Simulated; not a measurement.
**Stack of 1T-ZrS2 under arsenene, shifted by two thirds of the diagonal in a perpendicular field**

What dipole does a perpendicular field induce in the stack of 1T-ZrS2 under arsenene, shifted by two thirds of the diagonal, and does the gap follow? A positive field points along +c.

Method: plane-wave DFT, PBE-D3(BJ), built-in PAW, in the first sound run; inputs show where later runs differ.

## Step 1: Starting point

The cell holds 5 atoms: 2 S, 1 Zr and 2 As. Its edges and angles: a = 3.645 Å, b = 3.645 Å, c = 25.551 Å, α = 90.0°, β = 90.0°, γ = 120.0°. Regions: layer 1: 1T-ZrS2, 3 atoms (2 S and 1 Zr); layer 2: arsenene, 2 atoms (2 As). Vacuum lies along c.

## Step 2: Relaxing the slab

The starting cell is a guess, so the in-plane lattice and the atoms are relaxed first, with the slab cut off from its images along the normal. The program lengthens the vector along the normal by itself, so c and the volume that it reports differ from the typed ones.

input.yaml reads:

```yaml
crystal:
  lattice:
    - [3.645, 0.0, 0.0]
    - [-1.8225, 3.1566625968, 0.0]
    - [0.0, 0.0, 25.5508041302]
  atoms:
    - { symbol: S, position: [0.6666666667, 0.3333333333, 0.3522394033] }
    - { symbol: Zr, position: [0.0, 0.0, 0.4138970348] }
    - { symbol: S, position: [0.3333333333, 0.6666666667, 0.4755546662] }
    - { symbol: As, position: [0.3333333333, 0.6666666667, 0.5929678007] }
    - { symbol: As, position: [0.0, 0.0, 0.6477605967] }
  periodic: [true, true, false]
kpoints:
  mp_grid: { grid: [12, 12, 1] }
hamiltonian:
  xc: pbe
  dispersion: d3bj
scf:
  occupations: { method: fermi_dirac, width: 0.05 }
  convergence: { dr2_threshold: 1.0e-09 }
relax:
  f_tol: 0.004
  max_steps: 90
  cell: {}
output:
  write_potential: true
  write_density: true
  volumetric_format: npy
```

Command:

```console
$ dft run input.yaml --threads 4 --pin off --max-ram 6144MiB --backend cpu --events-out ev --progress --plain --runs-dir out
```

Numbers of over 12 decimals in the logs are rounded to 6 here.

The program printed:

```text
Warning: crystal.periodic: the lattice vector that does not repeat stood 0.000° off the slab's normal, 25.551 Å along it as the deck builds it. The run solves the slab on a vector along the normal, 38.902 Å long, with every atom where it was (on the deck's vector they left 18.00 Å outside them, and the widest stretch free of ions among them is 3.00 Å). A fractional position that the run reports is one of the run's ce [...]
Warning: relax.cell: scf.convergence.dr2_threshold = 1e-9 eV is looser than the 1.62321469416e-10 eV advised for a relaxation that steers and ends on the stress (1e-10 eV for each atom of the cell: 5, times the square of relax.cell.stress_2d_tol = 0.05 N/m over 17.6 Å (the atoms' height at the walk's start and 5 Å past either face), 2.849e-2 GPa, over a crystal's default 0.05). What an SCF threshold leaves in a stress goes as its square root, and in the free energy as the threshold itself, and one threshold admits the most on a small cell: [figures from the program's tests cut] Set scf.convergence.dr2_threshold to 1.62321469416e-10 eV or tighter. [rest of the remark cut]
crystal.periodic: the lattice vector that does not repeat stood 0.000° off the slab's normal, 25.551 Å along it as the deck builds it. The run solves the slab on a vector along the normal, 38.902 Å long, with every atom where it was (on the deck's vector they left 18.00 Å outside them, and the widest stretch free of ions among them is 3.00 Å). A fractional position that the run reports is one of the run's cell, which [...]
Engine: dft, aarch64-unknown-linux-gnu
Pseudopotentials: kind: paw
Pseudopotential: S, paw, valence charge 6, recommended cutoff 420 eV (normal), S.paw
Pseudopotential: Zr, paw, valence charge 12, recommended cutoff 420 eV (normal), Zr.paw
Pseudopotential: As, paw, valence charge 15, recommended cutoff 420 eV (normal), As.paw
Functional definition: PBE
  parameter kappa = 0.804
  parameter beta = 0.066725
  exchange = pbe_x(kappa = kappa, mu = beta*pi^2/3)
  correlation = pbe_c(beta = beta)
Crystal: 5 atoms, lattice volume = 447.603 Å³
Basis set: ecut = 420 eV, 8639 PW (Γ), exchange–correlation on 50×50×540 points (8 copies of the dense FFT grid, shifted against one another)
Bands: 33, of which v1, the nominal top of the filled ones, is band 27 counted from 1 (26 counted from 0)
Symmetry: 6 space group operations
Space group: P3m1 (ITA 156), of the structure as read, at distance tolerance 7.6e-5 Å
k-points: 19 of 144 (time reversal used)
Non-local potential: S, projectors of the file, l = 0: 2, l = 1: 2, l = 2: 2
Non-local potential: Zr, projectors of the file, l = 0: 3, l = 1: 2, l = 2: 2, l = 3: 2
Non-local potential: As, projectors of the file, l = 0: 2, l = 1: 2, l = 2: 3, l = 3: 1
PAW form: soft (Blöchl's): semilocal exchange-correlation on the pseudo side does not see the compensation charge
PAW one-centre angular grid: S, 110 points (default); XC on 64 Gauss nodes
PAW one-centre angular grid: Zr, 590 points (default); XC on 64 Gauss nodes
PAW one-centre angular grid: As, 590 points (default); XC on 64 Gauss nodes
Initial density: superposition of atomic densities (neutral atoms: chi_scale 0, normalization atom), corrected by the library's trained network
Initial wavefunctions: pseudopotential atomic-orbital guess
Functional: x = pbe(κ = 0.804, μ = 0.219515), c = pbe(β = 0.066725)
SCF iter   1: F=—  HF=-15706.042025 eV  |F-HF|=—  |Δ(HF+E_count)|=         —  Δρ=1.22e-3  dr2=1.05e-1  ethr=1.77e-3  ⟨swp⟩=13.3  Hψ=3961  notcnv=0
preconditioner: auto → Resta (q_TF=auto, 1.918 Å⁻¹)  ε∞=2.3  [insulator: Δε(μ)=0.522 eV  Ē_g=7.740 eV  σ=0.050 eV  W_gap=0.99  n_scr=22 (ndim 8)  ℏωp=8.9 eV  f_vac=0.712  D(μ)=0.03/eV (n_scr^D=0)  ε∞_Penn≈2.3  vacuum switching on, ρ_ref=4.3e-3 e/Å³]
SCF iter   2: F=—  HF=-15706.053752 eV  |F-HF|=—  |Δ(HF+E_count)|=   1.17e-2  Δρ=2.36e-3  dr2=5.61e-1  ethr=1.95e-4  ⟨swp⟩=3.6  Hψ=1169  notcnv=0  defer=14  recentre
preconditioner: auto → LDOS  [metal: Δε(μ)=0.066 eV  Ē_g=7.727 eV  σ=0.050 eV  W_gap=0.30  n_scr=22 (ndim 8)  ℏωp=8.9 eV  f_vac=0.712  D(μ)=1.30/eV (n_scr^D=8)  β→1.0]
SCF iter   3: F=—  HF=-15706.034015 eV  |F-HF|=—  |Δ(HF+E_count)|=   1.97e-2  Δρ=8.44e-4  dr2=5.66e-2  ethr=1.95e-4  ⟨swp⟩=3.4  Hψ=1338  notcnv=0  defer=16
SCF iter   4: F=—  HF=-15706.028073 eV  |F-HF|=—  |Δ(HF+E_count)|=   5.94e-3  Δρ=3.62e-4  dr2=2.83e-3  ethr=1.05e-4  ⟨swp⟩=2.6  Hψ=987  notcnv=0  defer=15
SCF iter   5: F=—  HF=-15706.027990 eV  |F-HF|=—  |Δ(HF+E_count)|=   8.37e-5  Δρ=1.53e-4  dr2=1.20e-3  ethr=5.25e-6  ⟨swp⟩=3.1  Hψ=1071  notcnv=0  defer=15
SCF iter   6: F=—  HF=-15706.027900 eV  |F-HF|=—  |Δ(HF+E_count)|=   8.95e-5  Δρ=5.93e-5  dr2=1.88e-4  ethr=2.22e-6  ⟨swp⟩=2.0  Hψ=720  notcnv=0  defer=15
SCF iter   7: F=—  HF=-15706.027892 eV  |F-HF|=—  |Δ(HF+E_count)|=   7.57e-6  Δρ=1.81e-5  dr2=6.11e-6  ethr=3.48e-7  ⟨swp⟩=2.4  Hψ=847  notcnv=0  defer=15
SCF iter   8: F=—  HF=-15706.027847 eV  |F-HF|=—  |Δ(HF+E_count)|=   4.54e-5  Δρ=8.36e-6  dr2=3.53e-6  ethr=1.13e-8  ⟨swp⟩=3.2  Hψ=1070  notcnv=0  defer=15
SCF iter   9: F=—  HF=-15706.027873 eV  |F-HF|=—  |Δ(HF+E_count)|=   2.60e-5  Δρ=4.80e-6  dr2=1.36e-6  ethr=6.55e-9  ⟨swp⟩=1.6  Hψ=646  notcnv=0  defer=15
SCF iter  10: F=—  HF=-15706.027873 eV  |F-HF|=—  |Δ(HF+E_count)|=   2.74e-9  Δρ=2.12e-6  dr2=1.84e-7  ethr=2.53e-9  ⟨swp⟩=2.3  Hψ=797  notcnv=0  defer=15
SCF iter  11: F=—  HF=-15706.027873 eV  |F-HF|=—  |Δ(HF+E_count)|=   9.97e-9  Δρ=7.79e-7  dr2=4.72e-9  ethr=3.41e-10  ⟨swp⟩=2.1  Hψ=851  notcnv=0  defer=15
SCF iter  12: F=—  HF=-15706.027873 eV  |F-HF|=—  |Δ(HF+E_count)|=   4.40e-9  Δρ=4.10e-7  dr2=4.32e-9  ethr=1.85e-12  ⟨swp⟩=11.9  Hψ=4948  notcnv=0
SCF iter  13: F=-15706.027873 eV  HF=-15706.027873 eV  |F-HF|=2.51e-10  |Δ(HF+E_count)|=  2.15e-10  Δρ=1.19e-7  dr2=1.29e-10  ethr=1.85e-12  ⟨swp⟩=8.4  Hψ=4259  notcnv=0
SCF 1 converged in 13 iterations: F = -15706.027873 eV  dr2 = 1.29e-10
  greatest PAW one-centre occupation: 0.999 electrons in one spin orbital (limit 2), on the As atom at site 4 (counted from 0), in its partial waves of l = 2
relax step   1: F+E_penalty+E_count = -15706.02787303 eV  Δ(F+E_penalty+E_count) = +0.000e0 eV  max|allowed force component| = 1.460e0 eV/Å  Δτ_max = 0.0000 Å  P = -3.981 N/m  Ω = 447.603 Å³  fix = [c, alpha, beta]  reactions: c -0.000 N/m  (13 SCF iters, accepted)
Crystal: 5 atoms, lattice volume = 444.201 Å³
Basis set: ecut = 420 eV, 8567 PW (Γ), exchange–correlation on 50×50×540 points (8 copies of the dense FFT grid, shifted against one another)
Initial density: handed on by an earlier stage of this run
[...]
SCF iter   4: F=—  HF=-15706.235588 eV  |F-HF|=—  |Δ(HF+E_count)|=   6.73e-4  Δρ=1.22e-3  dr2=1.98e-2  ethr=6.50e-5  ⟨swp⟩=2.8  Hψ=1051  notcnv=0  defer=16
SCF iter   5: F=—  HF=-15706.233777 eV  |F-HF|=—  |Δ(HF+E_count)|=   1.81e-3  Δρ=3.69e-4  dr2=1.01e-3  ethr=3.67e-5  ⟨swp⟩=2.8  Hψ=928  notcnv=0  defer=16
SCF iter   6: F=—  HF=-15706.233687 eV  |F-HF|=—  |Δ(HF+E_count)|=   8.98e-5  Δρ=1.59e-4  dr2=1.56e-4  ethr=1.87e-6  ⟨swp⟩=3.0  Hψ=1069  notcnv=0  defer=16
SCF iter   7: F=—  HF=-15706.233722 eV  |F-HF|=—  |Δ(HF+E_count)|=   3.54e-5  Δρ=5.20e-5  dr2=9.75e-6  ethr=2.89e-7  ⟨swp⟩=3.1  Hψ=1175  notcnv=0  defer=16
SCF iter   8: F=—  HF=-15706.233743 eV  |F-HF|=—  |Δ(HF+E_count)|=   2.00e-5  Δρ=1.27e-5  dr2=9.51e-7  ethr=1.81e-8  ⟨swp⟩=3.3  Hψ=1323  notcnv=0  defer=16
SCF iter   9: F=—  HF=-15706.233765 eV  |F-HF|=—  |Δ(HF+E_count)|=   2.22e-5  Δρ=4.84e-6  dr2=1.11e-7  ethr=1.76e-9  ⟨swp⟩=2.9  Hψ=1141  notcnv=0  defer=17
SCF iter  10: F=—  HF=-15706.233765 eV  |F-HF|=—  |Δ(HF+E_count)|=   2.00e-7  Δρ=8.46e-7  dr2=5.36e-9  ethr=2.05e-10  ⟨swp⟩=3.5  Hψ=1371  notcnv=0  defer=17
SCF iter  11: F=-15706.233765 eV  HF=-15706.233765 eV  |F-HF|=3.02e-10  |Δ(HF+E_count)|=   6.58e-9  Δρ=3.22e-7  dr2=9.34e-10  ethr=1.85e-12  ⟨swp⟩=12.1  Hψ=4772  notcnv=0
SCF 3 converged in 11 iterations: F = -15706.233765 eV  dr2 = 9.34e-10
  greatest PAW one-centre occupation: 0.999 electrons in one spin orbital (limit 2), on the As atom at site 3 (counted from 0), in its partial waves of l = 2
relax step   3: F+E_penalty+E_count = -15706.23376490 eV  Δ(F+E_penalty+E_count) = -6.187e-2 eV  max|allowed force component| = 1.054e-1 eV/Å  Δτ_max = 0.1914 Å  P = -0.821 N/m  Ω = 442.987 Å³  energy of the carried Pulay correction = +1.258e-4 eV  fix = [c, alpha, beta]  reactions: c -0.000 N/m  (11 SCF iters, accepted)
[...]
relax step   4: F+E_penalty+E_count = -15706.23592914 eV  Δ(F+E_penalty+E_count) = -2.164e-3 eV  max|allowed force component| = 3.717e-2 eV/Å  Δτ_max = 0.0054 Å  P = -0.229 N/m  Ω = 440.980 Å³  energy of the carried Pulay correction = +1.809e-4 eV  fix = [c, alpha, beta]  reactions: c -0.000 N/m  (10 SCF iters, accepted)
[...]
relax step   5: F+E_penalty+E_count = -15706.23623322 eV  Δ(F+E_penalty+E_count) = -3.041e-4 eV  max|allowed force component| = 3.311e-3 eV/Å  Δτ_max = 0.0125 Å  P = +0.008 N/m  Ω = 439.721 Å³  energy of the carried Pulay correction = +2.156e-4 eV  fix = [c, alpha, beta]  reactions: c +0.000 N/m  (10 SCF iters, accepted)
[...]
relax step   6: F+E_penalty+E_count = -15706.23625065 eV  Δ(F+E_penalty+E_count) = -1.743e-5 eV  max|allowed force component| = 4.260e-3 eV/Å  Δτ_max = 0.0066 Å  P = +0.006 N/m  Ω = 439.771 Å³  energy of the carried Pulay correction = +2.143e-4 eV  fix = [c, alpha, beta]  reactions: c +0.000 N/m  (9 SCF iters, accepted)
[...]
relax step   7: F+E_penalty+E_count = -15706.23625194 eV  Δ(F+E_penalty+E_count) = -1.290e-6 eV  max|allowed force component| = 1.143e-3 eV/Å  Δτ_max = 0.0007 Å  P = -0.001 N/m  Ω = 439.765 Å³  energy of the carried Pulay correction = +2.144e-4 eV  fix = [c, alpha, beta]  reactions: c -0.000 N/m  (7 SCF iters, accepted)
Initial wavefunctions: pseudopotential atomic-orbital guess (no wavefunctions were taken with the density)
iter 1 solved again at ethr=5.83e-8 eV; its pass at ethr=3.10e-3 eV (dr2=3.15e-5 eV) is discarded
SCF iter   1: F=—  HF=-15706.236006 eV  |F-HF|=—  |Δ(HF+E_count)|=         —  Δρ=7.00e-6  dr2=3.49e-8  ethr=5.83e-8  ⟨swp⟩=6.1  Hψ=6734  notcnv=0
SCF iter   2: F=—  HF=-15706.236037 eV  |F-HF|=—  |Δ(HF+E_count)|=   3.08e-5  Δρ=3.82e-6  dr2=1.40e-8  ethr=6.47e-11  ⟨swp⟩=4.7  Hψ=1905  notcnv=0
SCF iter   3: F=—  HF=-15706.236037 eV  |F-HF|=—  |Δ(HF+E_count)|=   1.89e-8  Δρ=1.32e-6  dr2=5.71e-9  ethr=2.59e-11  ⟨swp⟩=3.0  Hψ=1232  notcnv=0
SCF iter   4: F=—  HF=-15706.236037 eV  |F-HF|=—  |Δ(HF+E_count)|=   2.17e-9  Δρ=5.69e-7  dr2=7.74e-9  ethr=1.06e-11  ⟨swp⟩=2.6  Hψ=967  notcnv=0
SCF iter   5: F=-15706.236037 eV  HF=-15706.236037 eV  |F-HF|=1.46e-10  |Δ(HF+E_count)|=  6.04e-10  Δρ=1.89e-7  dr2=4.27e-10  ethr=1.85e-12  ⟨swp⟩=12.9  Hψ=5261  notcnv=0
SCF 8 converged in 5 iterations: F = -15706.236037 eV  dr2 = 4.27e-10
relax step   8: F+E_penalty+E_count = -15706.23603654 eV  Δ(F+E_penalty+E_count) = +2.154e-4 eV  max|allowed force component| = 1.132e-3 eV/Å  Δτ_max = 0.0000 Å  P = -0.001 N/m  Ω = 439.765 Å³  fix = [c, alpha, beta]  reactions: c -0.000 N/m  stress off target by 1.27e-3 N/m on what of the cell is left free  SCF on the basis re-selected at this cell (its energy is not comparable with the rows above)  (5 SCF iters)
basis re-selected at this cell: Δ(F+E_penalty+E_count) = +2.154e-4 eV, ΔP = -0.000 N/m vs the last step (what re-selecting the basis moved, of the pressure what is left beyond the Pulay correction that the steps carried, after the strain that the cell walked since its last selection, with what the two solves' SCF thresholds leave and, on support functions, any second-order correction that the steps lacked; it is no m [...]
SCF converged after 5 iterations
Free energy (F): -15706.236037 eV
Harris-Foulkes:  -15706.236037 eV  (|F-HF|=1.46e-10)
Internal energy: -15706.235521 eV  (E = F + TS)
E sigma→0 (E₀):  -15706.235779 eV
Entropy (-TS):   -0.000515 eV (-0.103 meV/atom)
Fermi energy:    -5.394237 eV
--- Per-component energies (eV) ---
  E_band       = -1401.902509
  E_kinetic    = 751.742301
  E_local      = -153572.966694  (includes V_loc(G=0)·N_el)
  E_nonlocal   = -1206.823833
  E_hartree    = 76386.964453
  E_xc         = -514.908617
  E_vxc        = -524.687515  (∫ρ·V_xc dr)
  E_paw        = -7822.951853  (= ΣΔE_a)
  E_vpaw       = 376.904650  (= ΣTr[D̂ρ^β])
  E_aug_tail   = 0.000040  (compensation charges beyond the density's cutoff)
  E_ewald      = 70274.084861
  E_disp       = -1.376179  (pairwise vdW)
  E_smearing   = -0.000515  (= −TS)
  E_closure    = -0.000000  (closes the sum)
  Σ components = -15706.236037   (vs F -15706.236037, Δ=0.00e0)
--- Forces (eV/Å), atoms counted from 1 ---
  atom   1  S      0.00000000    -0.00000000     0.00009017
  atom   2  Zr     0.00000000    -0.00000000    -0.00025469
  atom   3  S      0.00000000     0.00000000     0.00019076
  atom   4  As     0.00000000    -0.00000000     0.00110462
  atom   5  As     0.00000000     0.00000000    -0.00113229
  max |Σ_I F_I| component: 1.44e-6 eV/Å
--- 2D stress c σ (N/m, compression-positive) ---
       -0.001271      -0.000000      -0.000000
       -0.000000      -0.001271      -0.000000
       -0.000000      -0.000000      -0.000000
  P = ½ c Tr σ = -0.0013 N/m
--- Band table (eV; the first three rows and the last of 19) ---
  k-point 0: bands = [... 23 lower, -6.1730, -5.8301, -5.6378, -5.6378, -4.4716, -4.4716, -3.7896, -3.4198, ... 2 higher]
  k-point 1: bands = [... 23 lower, -6.4991, -6.3823, -5.8414, -5.7782, -4.4099, -4.2168, -3.5423, -2.9569, ... 2 higher]
  k-point 2: bands = [... 23 lower, -6.8963, -6.7554, -6.2933, -5.7183, -4.5005, -3.7230, -3.4006, -3.1611, ... 2 higher]
  k-point 18: bands = [... 23 lower, -8.0641, -7.8721, -7.5493, -7.3064, -3.6431, -3.6058, -3.0268, -2.9858, ... 2 higher]
  the weakly bound empty levels are not read free of the cell's end (no_gap_told)
--- Relaxed structure (7 steps of the walk, 7 accepted, 1 SCFs on fresh bases) ---
  F+E_penalty+E_count = -15706.23603654 eV   max|allowed force component| = 1.132e-3 eV/Å   (the final SCF, on the basis selected at the relaxed cell)
  cell:  # Å, volume = 439.7649 Å³
    - [3.612943, 0.0, 0]
    - [-1.806472, 3.128901, 0]
    - [0, 0, 38.901608]
  atoms:
    - { symbol: S, position: [0.666667, 0.333333, 0.230446] }
    - { symbol: Zr, position: [-2.027013189173195e-17, -2.3684757860264018e-17, 0.268389] }
    - { symbol: S, position: [0.333333, 0.666667, 0.306281] }
    - { symbol: As, position: [0.333333, 0.666667, 0.394858] }
    - { symbol: As, position: [-6.8400454554660316e-18, -2.3684757860264055e-17, 0.430493] }
```

Run time: 62 s. Hardware: 4 threads of Arm Neoverse V2, shared host; peak memory 0.85 GiB.

Relaxation path:

| step | energy less that of the first step (eV) | largest force component (eV/Å) | volume (Å³) |
| --- | --- | --- | --- |
| 1 | 0.0000 | 1.4601 | 447.60 |
| 2 | -0.1440 | 0.7503 | 444.20 |
| 3 | -0.2059 | 0.1054 | 442.99 |
| 4 | -0.2081 | 0.0372 | 440.98 |
| 5 | -0.2084 | 0.0033 | 439.72 |
| 6 | -0.2084 | 0.0043 | 439.77 |
| 7 | -0.2084 | 0.0011 | 439.76 |
| 8* | -0.2082 | 0.0011 | 439.76 |

Relaxation steps marked * repeat the geometry before them on a plane-wave basis chosen anew for their cell, so energy and pressure can jump there.

Forces are held to the 6 operations that the run works with; a distortion that breaks them can't arise in this run.

| cell as run | before | after | change |
| --- | --- | --- | --- |
| a (Å) | 3.645 | 3.613 | -0.9 % |
| b (Å) | 3.645 | 3.613 | -0.9 % |

The atoms that moved most (Å, along periodic axes as changes of fractional coordinates times the final cell, across vacuum about the mean position):

| atom | dx | dy | dz | length |
| --- | --- | --- | --- | --- |
| S3 | 0.000 | 0.000 | -0.236 | 0.236 |
| As4 | 0.000 | 0.000 | 0.210 | 0.210 |
| As5 | 0.000 | 0.000 | 0.196 | 0.196 |
| Zr2 | 0.000 | 0.000 | -0.135 | 0.135 |
| S1 | 0.000 | 0.000 | -0.035 | 0.035 |

Final coordinates:

```xyz
5
Lattice="3.6129 0.0000 0.0000 -1.8065 3.1289 0.0000 0.0000 0.0000 38.9016" Properties=species:S:1:pos:R:3
S     1.8065    1.0430    8.9647
Zr    0.0000    0.0000   10.4408
S     0.0000    2.0859   11.9148
As    0.0000    2.0859   15.3606
As    0.0000    0.0000   16.7469
```

Numbers from this step:

* energy at zero smearing: -15706.2358 eV

The lattice constant a goes from 3.645 to 3.613 Å.

(Part 1 of 3 ends here.)

[Logs are printed without paths, hosts, clocks, repeated set-up lines and the standing remarks that a program may print on its own settings, such as how far it seeks lower states.]

[Hosts, paths, dates, database ids (printed as entryN), source tags and the programs' standing remarks are cut or masked in the printed files.]

[Maps of the electrostatic potential energy from the program leave out the sawtooth potential of an applied field or a dipole correction, so their vacuum need not be flat; planar profiles and work functions include it.]
